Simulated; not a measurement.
# Scatterers in a linear B chain, part 2 of 5

Wanted: T(E), conductance and thermopower of the chain with each of a few defects.

DFT LDA, plane waves, PAW; relaxation of a chain's period (the session's first sound run).

So far, channels at the energy nearest the Fermi level, one spin: step 3 (the wire at its relaxed period) 2.

**4. Relaxation of the scattering region, defect one B replaced by C**

This step: DFT LDA, plane waves, PAW; relaxation of a junction in a chain, ends held.

System of this step: linear B chain, one B replaced by C. The cell holds 16 atoms: 15 B and 1 C. Its edges and angles: a = 7.500 Å, b = 7.500 Å, c = 24.476 Å, α = 90.0°, β = 90.0°, γ = 90.0°. Regions: held atoms, 7 atoms (7 B); free atoms, 9 atoms (8 B and 1 C). Vacuum lies along a and b. The structure's axis is c.

9 atoms at the defect are free to relax, while 7 stay where the perfect chain has them, so that the ends still repeat as a lead.

File input.yaml:

```yaml
crystal:
  lattice:
    - [7.5, 0.0, 0.0]
    - [0.0, 7.5, 0.0]
    - [0.0, 0.0, 24.4763021961]
  atoms:
    - { symbol: B, position: [0.5, 0.5, 0.0] }
    - { symbol: B, position: [0.5, 0.5, 0.062867703] }
    - { symbol: B, position: [0.5, 0.5, 0.125735405] }
    - { symbol: B, position: [0.5, 0.5, 0.188603108] }
    - { symbol: B, position: [0.5, 0.5, 0.25147081] }
    - { symbol: B, position: [0.5, 0.5, 0.314338513] }
    - { symbol: B, position: [0.5, 0.5, 0.377206216] }
    - { symbol: B, position: [0.5, 0.5, 0.440073918] }
    - { symbol: C, position: [0.5, 0.5, 0.5] }
    - { symbol: B, position: [0.5, 0.5, 0.559926082] }
    - { symbol: B, position: [0.5, 0.5, 0.622793784] }
    - { symbol: B, position: [0.5, 0.5, 0.685661487] }
    - { symbol: B, position: [0.5, 0.5, 0.74852919] }
    - { symbol: B, position: [0.5, 0.5, 0.811396892] }
    - { symbol: B, position: [0.5, 0.5, 0.874264595] }
    - { symbol: B, position: [0.5, 0.5, 0.937132297] }
kpoints:
  mp_grid: { grid: [1, 1, 3] }
scf:
  occupations: { method: fermi_dirac, width: 0.05 }
hamiltonian:
  xc: lda
relax:
  constraints: [{ sites: [0, 1, 2, 3, 13, 14, 15] }]
  f_tol: 0.03
  max_steps: 40
```

On the command line:

```
> dft run input.yaml --threads 4 --pin off --max-ram 8192MiB --backend cpu --events-out ev --progress --plain --runs-dir out
```

Numbers of over 12 decimals in the logs are rounded to 6 here.

Log:

```text
[...]
Crystal: 16 atoms, lattice volume = 1376.792 Å³
Basis set: ecut = 420 eV, 26857 PW (Γ)
Bands: 41, of which v1, the nominal top of the filled ones, is band 25 counted from 1 (24 counted from 0)
Symmetry: 16 space group operations
[...]
k-points: 2 of 3
[...]
SCF iter   1: F=—  HF=-2458.144974 eV  |F-HF|=—  |Δ(HF+E_count)|=         —  Δρ=3.91e-3  dr2=2.86e-1  ethr=1.77e-3  ⟨swp⟩=5.0  Hψ=337  notcnv=0  defer=6
[...]
SCF iter   6: F=-2458.156448 eV  HF=-2458.156447 eV  |F-HF|=3.40e-7  |Δ(HF+E_count)|=   1.22e-5  Δρ=9.61e-6  dr2=2.79e-6  ethr=4.59e-8  ⟨swp⟩=4.0  Hψ=288  notcnv=0
SCF 1 converged in 6 iterations: F = -2458.156448 eV  dr2 = 2.79e-6
[...]
relax step   1: F+E_penalty+E_count = -2458.15644751 eV  Δ(F+E_penalty+E_count) = +0.000e0 eV  max|allowed force component| = 3.796e0 eV/Å  Δτ_max = 0.0000 Å  (6 SCF iters, dr2 threshold 2.25e-5 eV, accepted)
[...]
SCF iter   6: F=-2458.427235 eV  HF=-2458.427241 eV  |F-HF|=6.77e-6  |Δ(HF+E_count)|=   1.46e-5  Δρ=1.91e-5  dr2=1.09e-5  ethr=2.04e-7  ⟨swp⟩=3.0  Hψ=256  notcnv=0
SCF 2 converged in 6 iterations: F = -2458.427235 eV  dr2 = 1.09e-5
[...]
relax step   2: F+E_penalty+E_count = -2458.42723467 eV  Δ(F+E_penalty+E_count) = -2.708e-1 eV  max|allowed force component| = 1.332e0 eV/Å  Δτ_max = 0.0563 Å  (6 SCF iters, dr2 threshold 1.00e-4 eV, accepted)
SCF iter   1: F=—  HF=-2458.487045 eV  |F-HF|=—  |Δ(HF+E_count)|=         —  Δρ=2.55e-3  dr2=2.09e-1  ethr=1.37e-3  ⟨swp⟩=5.0  Hψ=187  notcnv=0  defer=16
[...]
SCF iter   5: F=-2458.453967 eV  HF=-2458.453987 eV  |F-HF|=2.04e-5  |Δ(HF+E_count)|=   3.07e-7  Δρ=2.27e-5  dr2=2.48e-5  ethr=2.04e-7  ⟨swp⟩=3.0  Hψ=277  notcnv=0
SCF 3 converged in 5 iterations: F = -2458.453967 eV  dr2 = 2.48e-5
[...]
relax step   3: F+E_penalty+E_count = -2458.45396670 eV  Δ(F+E_penalty+E_count) = -2.673e-2 eV  max|allowed force component| = 1.888e-1 eV/Å  Δτ_max = 0.0222 Å  (5 SCF iters, dr2 threshold 1.00e-4 eV, accepted)
[...]
relax step   4: F+E_penalty+E_count = -2458.45665765 eV  Δ(F+E_penalty+E_count) = -2.691e-3 eV  max|allowed force component| = 1.631e-2 eV/Å  Δτ_max = 0.0087 Å  (6 SCF iters, dr2 threshold 2.23e-6 eV, accepted)
[...]
SCF iter   3: F=-2458.456658 eV  HF=-2458.456658 eV  |F-HF|=1.24e-8  |Δ(HF+E_count)|=   2.86e-9  Δρ=7.38e-7  dr2=1.75e-8  ethr=2.04e-10  ⟨swp⟩=4.0  Hψ=229  notcnv=0
SCF 5 converged in 3 iterations: F = -2458.456658 eV  dr2 = 1.75e-8
relax step   5: F+E_penalty+E_count = -2458.45665779 eV  Δ(F+E_penalty+E_count) = -1.384e-7 eV  max|allowed force component| = 1.629e-2 eV/Å  Δτ_max = 0.0000 Å  (3 SCF iters, accepted)
NSCF: frozen V_eff on 2 k-points
the band table was solved once a step of the walk had ended and its energy, with any forces and stress, was formed, with the checks that follow a solve (638 applications of the Hamiltonian). They found nothing against the state; the energy, forces and stress were not computed again (output.eigenvalues in the input reference)
SCF converged after 3 iterations
Free energy (F): -2458.456658 eV
[...]
Internal energy: -2458.397202 eV  (E = F + TS)
E sigma→0 (E₀):  -2458.426930 eV
Entropy (-TS):   -0.059455 eV (-3.716 meV/atom)
Fermi energy:    -4.738498 eV
[...]
--- Forces (eV/Å), atoms counted from 1 ---
  atom   1  B      0.00000000     0.00000000     0.00000000
  atom   2  B      0.00000000     0.00000000    -0.04387600
  atom   3  B      0.00000000     0.00000000    -0.08765082
  atom   4  B      0.00000000     0.00000000     0.58567487
  atom   5  B     -0.00000000     0.00000000     0.01172657
  atom   6  B      0.00000000     0.00000000    -0.00275076
  atom   7  B      0.00000000     0.00000000    -0.00355730
  atom   8  B      0.00000000     0.00000000    -0.01629125
  atom   9  C      0.00000000    -0.00000000     0.00000000
  atom  10  B      0.00000000     0.00000000     0.01629125
  atom  11  B      0.00000000     0.00000000     0.00355730
  atom  12  B      0.00000000     0.00000000     0.00275076
  atom  13  B      0.00000000     0.00000000    -0.01172657
  atom  14  B      0.00000000     0.00000000    -0.58567487
  atom  15  B      0.00000000     0.00000000     0.08765082
  atom  16  B      0.00000000     0.00000000     0.04387600
  max |Σ_I F_I| component: 4.34e-30 eV/Å
--- Band table (eV) ---
  k-point 0: bands = [... 21 lower, -5.4462, -4.9147, -4.9147, -4.7917, -4.7917, -3.8002, -3.8002, -3.5533, ... 12 higher]
  k-point 1: bands = [... 21 lower, -5.3646, -5.1104, -5.1104, -4.5392, -4.5392, -4.1122, -4.1122, -3.1868, ... 12 higher]
--- Relaxed structure (5 steps of the walk, 5 accepted, 0 SCFs on fresh bases) ---
  F+E_penalty+E_count = -2458.45665779 eV   max|allowed force component| = 1.629e-2 eV/Å
  atoms:
    - { symbol: B, position: [0.5, 0.5, 0.0] }
    - { symbol: B, position: [0.5, 0.5, 0.062867703] }
    - { symbol: B, position: [0.5, 0.5, 0.125735405] }
    - { symbol: B, position: [0.5, 0.5, 0.188603108] }
    - { symbol: B, position: [0.5, 0.5, 0.252194] }
    - { symbol: B, position: [0.5, 0.5, 0.315389] }
    - { symbol: B, position: [0.5, 0.5, 0.378884] }
    - { symbol: B, position: [0.5, 0.5, 0.443324] }
    - { symbol: C, position: [0.5, 0.5, 0.5] }
    - { symbol: B, position: [0.5, 0.5, 0.556676] }
    - { symbol: B, position: [0.5, 0.5, 0.621116] }
    - { symbol: B, position: [0.5, 0.5, 0.684611] }
    - { symbol: B, position: [0.5, 0.5, 0.747806] }
    - { symbol: B, position: [0.5, 0.5, 0.811396892] }
    - { symbol: B, position: [0.5, 0.5, 0.874264595] }
    - { symbol: B, position: [0.5, 0.5, 0.937132297] }
```

It took 9.6 s on 4 threads of Arm Neoverse V1, shared host; peak memory 1.1 GiB.

The steps of the relaxation:

| step | energy less that of the first step (eV) | largest force component (eV/Å) |
| --- | --- | --- |
| 1 | 0.0000 | 3.7957 |
| 2 | -0.2708 | 1.3318 |
| 3 | -0.2975 | 0.1888 |
| 4 | -0.3002 | 0.0163 |
| 5 | -0.3002 | 0.0163 |

The run keeps the 16 symmetry operations that it works with, so distortions that break them were not tested.

The atoms that moved most (Å):

| atom | dx | dy | dz | length |
| --- | --- | --- | --- | --- |
| B10 | 0.000 | 0.000 | -0.080 | 0.080 |
| B8 | 0.000 | 0.000 | 0.080 | 0.080 |
| B11 | 0.000 | 0.000 | -0.041 | 0.041 |
| B7 | 0.000 | 0.000 | 0.041 | 0.041 |
| B12 | 0.000 | 0.000 | -0.026 | 0.026 |
| B6 | 0.000 | 0.000 | 0.026 | 0.026 |
| B5 | 0.000 | 0.000 | 0.018 | 0.018 |
| B13 | 0.000 | 0.000 | -0.018 | 0.018 |

This step gave:

| Property | Result |
| --- | --- |
| energy at zero smearing | -2458.4269 eV |

The largest force component on a free atom ends at 0.016 eV/Å, under the limit of 0.03. C ends nearest to B at 1.39 Å and B at 1.39 Å.

**5. Transmission, defect one B replaced by C**

This step: DFT LDA, plane waves, PAW; transmission of a junction in a chain.

The cell is now read as a scatterer between two semi-infinite leads, named by two sites one period apart. The scattering states in its self-consistent potential are matched to the leads' states at each energy. One point across is taken, as for a wire in vacuum.

File input.yaml:

```yaml
crystal:
  lattice:
    - [7.5, 0.0, 0.0]
    - [0.0, 7.5, 0.0]
    - [0.0, 0.0, 24.4763021961]
  atoms:
    - { symbol: B, position: [0.5, 0.5, 0.0] }
    - { symbol: B, position: [0.5, 0.5, 0.062867703] }
    - { symbol: B, position: [0.5, 0.5, 0.125735405] }
    - { symbol: B, position: [0.5, 0.5, 0.188603108] }
    - { symbol: B, position: [0.5, 0.5, 0.252193996] }
    - { symbol: B, position: [0.5, 0.5, 0.3153892953] }
    - { symbol: B, position: [0.5, 0.5, 0.3788844037] }
    - { symbol: B, position: [0.5, 0.5, 0.4433235566] }
    - { symbol: C, position: [0.5, 0.5, 0.5] }
    - { symbol: B, position: [0.5, 0.5, 0.5566764434] }
    - { symbol: B, position: [0.5, 0.5, 0.6211155963] }
    - { symbol: B, position: [0.5, 0.5, 0.6846107047] }
    - { symbol: B, position: [0.5, 0.5, 0.747806004] }
    - { symbol: B, position: [0.5, 0.5, 0.811396892] }
    - { symbol: B, position: [0.5, 0.5, 0.874264595] }
    - { symbol: B, position: [0.5, 0.5, 0.937132297] }
kpoints:
  mp_grid: { grid: [1, 1, 5] }
scf:
  occupations: { method: fermi_dirac, width: 0.05 }
hamiltonian:
  xc: lda
output:
  transmission:
    e_range: [-2, 2]
    de: 0.035
    kmesh: [1, 1]
    reduced_basis: true
    leads: [[15, 0]]
  dos: { projected: true, e_range: [-4, 3] }
  write_potential: true
  write_density: true
  volumetric_format: npy
  elf: true
```

Log:

```text
[...]
Crystal: 16 atoms, lattice volume = 1376.792 Å³
Basis set: ecut = 420 eV, 26857 PW (Γ)
Bands: 41, of which v1, the nominal top of the filled ones, is band 25 counted from 1 (24 counted from 0)
Symmetry: 16 space group operations
[...]
k-points: 3 of 5
[...]
SCF iter   1: F=—  HF=-2458.451289 eV  |F-HF|=—  |Δ(HF+E_count)|=         —  Δρ=4.08e-3  dr2=4.03e-1  ethr=1.77e-3  ⟨swp⟩=5.0  Hψ=506  notcnv=0  defer=9
[...]
SCF iter   9: F=-2458.449077 eV  HF=-2458.449077 eV  |F-HF|=3.54e-9  |Δ(HF+E_count)|=   1.93e-9  Δρ=5.55e-7  dr2=6.31e-9  ethr=2.04e-10  ⟨swp⟩=23.7  Hψ=914  notcnv=0
SCF 1 converged in 9 iterations: F = -2458.449077 eV  dr2 = 6.31e-9
[...]
transmission: 31 of 186 steps passed
transmission: 62 of 186 steps passed
[...]
transmission: 186 of 186 steps passed
WARN: The output density's exchange-correlation potential varies sharply where the density is thin. Do not read a vacuum level from v_tot or v_xc, or from such a field of the output density. On a cell that repeats whose density bears no net charge and no dipole along the vacuum's axis use v_es (v_loc + v_h of the components); under efield.dipole_correction with no amplitude use v_es + v_field, which holds any externa [...]
SCF converged after 9 iterations
Free energy (F): -2458.449077 eV
[...]
Internal energy: -2458.376887 eV  (E = F + TS)
E sigma→0 (E₀):  -2458.412982 eV
Entropy (-TS):   -0.072189 eV (-4.512 meV/atom)
Fermi energy:    -4.721251 eV
[...]
--- Band table (eV) ---
  k-point 0: bands = [... 21 lower, -5.4462, -4.9149, -4.9149, -4.7912, -4.7912, -3.8001, -3.8001, -3.5534, ... 12 higher]
  k-point 1: bands = [... 21 lower, -5.4111, -5.0250, -5.0250, -4.6604, -4.6604, -3.9652, -3.9652, -3.3689, ... 12 higher]
  k-point 2: bands = [... 21 lower, -5.3418, -5.1441, -5.1441, -4.4818, -4.4818, -4.1771, -4.1771, -3.0982, ... 12 higher]
--- Transmission ---
  basis      : 497 plane waves across, 31 finite elements along
  points     : 1, standing for a mesh of 1 x 1
[...]
crystal 0  : B1, at the sites [15, 0], period 1.5388 Å, over 20.00 Å; its Hamiltonian steps by up to 17.5 meV
[...]
filled         : 9.4 meV under the level at which it is neutral
    channels       : 2.000000e0 a spin
[...]
junction   : crystal 0 to crystal 0, 0.19 to 23.13 Å
    transmission   : 1.627886e0 a spin
    error estimate : 3.195192e-4 a spin from the reduction of the transverse basis, at the most 4.873182e-4 at -0.845000 eV
    conductance    : 2.2371e14 S/m² at 300 K (2.2366e14 on every other energy)
    error estimate : 0.0 % from the energy spacing and 0.0 % from band edges of the leads and from resonances (wavevectors taken as independent; lower de), 0.0 % from the reduction of the transverse basis, 0.7 % from the steps of its leads' Hamiltonians or their offsets (lay more layers), 0.2 % from the distance to neutral
    resistance     : 8.4026e-4 Ω µm² beyond half of each lead's own
```

It took 17 s on 4 threads; peak memory 1.5 GiB; 60 s of CPU time.

Numbers from this step:

```yaml
energy_at_zero_smearing: -2458.4130 eV
transmission_at_the_energy_nearest_the_fermi_level_one_spin: 1.628
step_of_the_lead_s_hamiltonian: 17.5 meV
conductance_of_the_junction: 1.624 G₀
```

Transmission, one spin against energy, zero at the Fermi level:

| energy (eV) | transmission, one spin |
| --- | --- |
| -2.00 | 0 |
| -1.90 | 0 |
| -1.79 | 0 |
| -1.69 | 0 |
| -1.58 | 0 |
| -1.48 | 0 |
| -1.37 | 0 |
| -1.23 | 0 |
| -1.12 | 0 |
| -1.02 | 0 |
| -0.92 | 0.233 |
| -0.81 | 0.446 |
| -0.70 | 0.632 |
| -0.60 | 0.890 |
| -0.49 | 1.18 |
| -0.39 | 1.42 |
| -0.28 | 1.57 |
| -0.18 | 1.64 |
| -0.11 | 1.65 |
| -0.07 | 1.64 |
| -0.01 | 1.63 |
| 0.07 | 1.60 |
| 0.17 | 1.55 |
| 0.28 | 1.50 |
| 0.38 | 1.46 |
| 0.48 | 1.43 |
| 0.59 | 1.42 |
| 0.69 | 1.42 |
| 0.80 | 1.42 |
| 0.91 | 1.44 |
| 1.01 | 1.46 |
| 1.11 | 1.49 |
| 1.22 | 1.52 |
| 1.36 | 1.56 |
| 1.47 | 1.59 |
| 1.57 | 1.61 |
| 1.68 | 1.63 |
| 1.78 | 1.65 |
| 1.89 | 1.67 |
| 1.99 | 1.69 |

The open channels of the lead, one spin by energy, zero at the Fermi level:

| energy (eV) | open channels of the lead, one spin |
| --- | --- |
| -0.985 | 0 |
| -0.915 | 2 |
| -0.810 | 2 |
| -0.705 | 2 |
| -0.600 | 2 |
| -0.495 | 2 |
| -0.390 | 2 |
| -0.285 | 2 |
| -0.215 | 2 |
| -0.110 | 2 |
| -0.005 | 2 |
| 0.100 | 2 |
| 0.205 | 2 |
| 0.310 | 2 |
| 0.415 | 2 |
| 0.485 | 2 |
| 0.590 | 2 |
| 0.695 | 2 |
| 0.800 | 2 |
| 0.905 | 2 |
| 1.010 | 2 |
| 1.115 | 2 |
| 1.185 | 2 |
| 1.290 | 2 |
| 1.395 | 2 |
| 1.500 | 2 |
| 1.605 | 2 |
| 1.710 | 2 |
| 1.815 | 2 |
| 1.885 | 2 |

Projected DOS an atom over height of the atomic layer and energy from the Fermi level. Layers: B B B B B B B B C B B B B B B B (hydrogen named only where alone); broadened by a Gaussian of 0.15 eV, since few k-points sample the long cell.

Ten even steps from '_' (0.00 states/eV) to '@' (3.83 states/eV), each cell a mean:
```
__..____..__..______..__..____..
________..______________..______
..____..____..______..____..____
::____..____..______..____..____
____....__....______....__....__
__..::..__::::______::::__..::..
..........::::______::::........
::......::::::______::::::......
..::::----::..______..::----::::
--------::..__________..::------
....__________________________..
______________..::..____________
____________..==@@==..__________
______________::++::____________
________________________________
....__________________________..
............__________..........
______......__________......____
..______......______......______
________________________________
____..______..______..______..__
________________________________
```
Columns: height of the atomic layer (Å) from 0 to 22.9 (not evenly spaced); rows upwards: energy from the Fermi level (eV) from -3.98 to 1.47.

Electrostatic potential energy in the ca plane at fractional y = 0.500, with atoms of B and C within 0.2 Å of it. With pseudopotentials it is smooth inside the atoms' cores, unlike the true potential.

Ten even steps from '0' (-59 eV) to '9' (1 eV), each cell a mean:
```
99999999999999999999999999999999999999999999
99999999999999999999999999999999999999999999
99999999999999999999999999999999999999999999
99999999999999999999999999999999999999999999
99999999999999999999999999999999999999999999
99999999999999999999999999999999999999999999
99999999999999999999999999999999999999999999
89888988899888988898889888988898889888988889
57524763377336742585247525743675257634763367
16200630044003500262004101400261016300540045
37302640156105620373025202510472026401651156
78767886688668876787678767866787678766886688
99999999999999999999999999999999999999999999
99999999999999999999999999999999999999999999
99999999999999999999999999999999999999999999
99999999999999999999999999999999999999999999
99999999999999999999999999999999999999999999
99999999999999999999999999999999999999999999
99999999999999999999999999999999999999999999
99999999999999999999999999999999999999999999
```
Columns run along c (16.0 Å, from fractional 0.14 to 0.80 of the cell; values clipped at the 3rd and 97th percentile), rows up along a (7.5 Å). Atoms in or near the plane, at fractional coordinates: B at (0.19, 0.50), B at (0.25, 0.50), B at (0.32, 0.50), B at (0.38, 0.50), B at (0.44, 0.50), C at (0.50, 0.50), B at (0.56, 0.50), B at (0.62, 0.50), B at (0.68, 0.50), B at (0.75, 0.50).

Valence density in the ca plane at fractional y = 0.500, with atoms of B and C within 0.2 Å of it. It is the smooth field of the valence electrons, not physical close to the nuclei.

Values in e/Å³, 11 rows by 16 columns, each cell a mean:
```
0.0 0.0 0.0 0.0 0.0 0.0 0.0 0.0 0.0 0.0 0.0 0.0 0.0 0.0 0.0 0.0
0.0 0.0 0.0 0.0 0.0 0.0 0.0 0.0 0.0 0.0 0.0 0.0 0.0 0.0 0.0 0.0
0.0 0.0 0.0 0.0 0.0 0.0 0.0 0.0 0.0 0.0 0.0 0.0 0.0 0.0 0.0 0.0
0.1 0.1 0.1 0.1 0.1 0.1 0.1 0.1 0.1 0.1 0.1 0.1 0.1 0.1 0.1 0.1
0.6 0.5 0.5 0.6 0.5 0.5 0.5 0.5 0.9 0.8 0.5 0.5 0.6 0.5 0.5 0.6
1.1 0.8 0.8 1.0 0.7 0.9 0.9 0.8 1.8 1.6 0.8 0.8 1.0 0.7 0.9 1.0
0.4 0.3 0.4 0.4 0.4 0.4 0.4 0.4 0.6 0.5 0.3 0.3 0.4 0.4 0.4 0.4
0.1 0.1 0.1 0.1 0.1 0.1 0.0 0.0 0.1 0.1 0.0 0.0 0.1 0.1 0.1 0.1
0.0 0.0 0.0 0.0 0.0 0.0 0.0 0.0 0.0 0.0 0.0 0.0 0.0 0.0 0.0 0.0
0.0 0.0 0.0 0.0 0.0 0.0 0.0 0.0 0.0 0.0 0.0 0.0 0.0 0.0 0.0 0.0
0.0 0.0 0.0 0.0 0.0 0.0 0.0 0.0 0.0 0.0 0.0 0.0 0.0 0.0 0.0 0.0
```
Columns run along c (16.0 Å, from fractional 0.14 to 0.80 of the cell), rows up along a (7.5 Å). Atoms in or near the plane, at fractional coordinates: B at (0.19, 0.50), B at (0.25, 0.50), B at (0.32, 0.50), B at (0.38, 0.50), B at (0.44, 0.50), C at (0.50, 0.50), B at (0.56, 0.50), B at (0.62, 0.50), B at (0.68, 0.50), B at (0.75, 0.50).

ELF in the ca plane at fractional y = 0.500, with atoms of B and C within 0.2 Å of it. It is the smooth field of the valence electrons, not physical close to the nuclei.

Ten even steps from '0' (0.00) to '9' (0.96), each cell a mean:
```
00000000000000000000000000000000000000000000
00000000000000000000000000000000000000000000
00000000000000000000000000000000000000000000
00000000011000000000000000000000000000100000
12111221122212211111111111111111112212221122
34333443344334432333233333322333234433443344
56545664566546654565456656644665457645765566
78756885688658865787568777865787478756885588
79726983499438962797259758952897279825994399
79715991399318950797049607931896069813992299
79715992399318951797159727941896069814992299
79746984599548964797468868854897479846985589
68656775577657864676557767755776468756875577
45434554455445543454344444433454345544554455
23222322233223321222122222221222223222332223
11111111111111110000001111100000011111111111
00000000000000000000000000000000000000000000
00000000000000000000000000000000000000000000
00000000000000000000000000000000000000000000
00000000000000000000000000000000000000000000
```
Columns run along c (16.0 Å, from fractional 0.14 to 0.80 of the cell), rows up along a (7.5 Å). Atoms in or near the plane, at fractional coordinates: B at (0.19, 0.50), B at (0.25, 0.50), B at (0.32, 0.50), B at (0.38, 0.50), B at (0.44, 0.50), C at (0.50, 0.50), B at (0.56, 0.50), B at (0.62, 0.50), B at (0.68, 0.50), B at (0.75, 0.50).

By hand: the program gives 2.2371 × 10^14 S/m² over the cell's cross-section of 56.25 Å² = 5.625 × 10^-19 m², so one cell conducts 1.258 × 10^-4 S. Divided by G0 = 2e²/h = 7.748 × 10^-5 S this is 1.62 G0, a resistance of 7.95 kΩ.

The conductance is 1.62 G₀, with 2 channels a spin open in the lead. The lead's Hamiltonian steps by 17.5 meV, which the program lets pass, though it counts in the error estimate.

[end of part 2 of 5]

[Logs are printed without paths, hosts, clocks, repeated set-up lines and the standing remarks that a program may print on its own settings, such as how far it seeks lower states.]

[Hosts, paths, dates, database ids (printed as entryN), source tags and the programs' standing remarks are cut or masked in the printed files.]
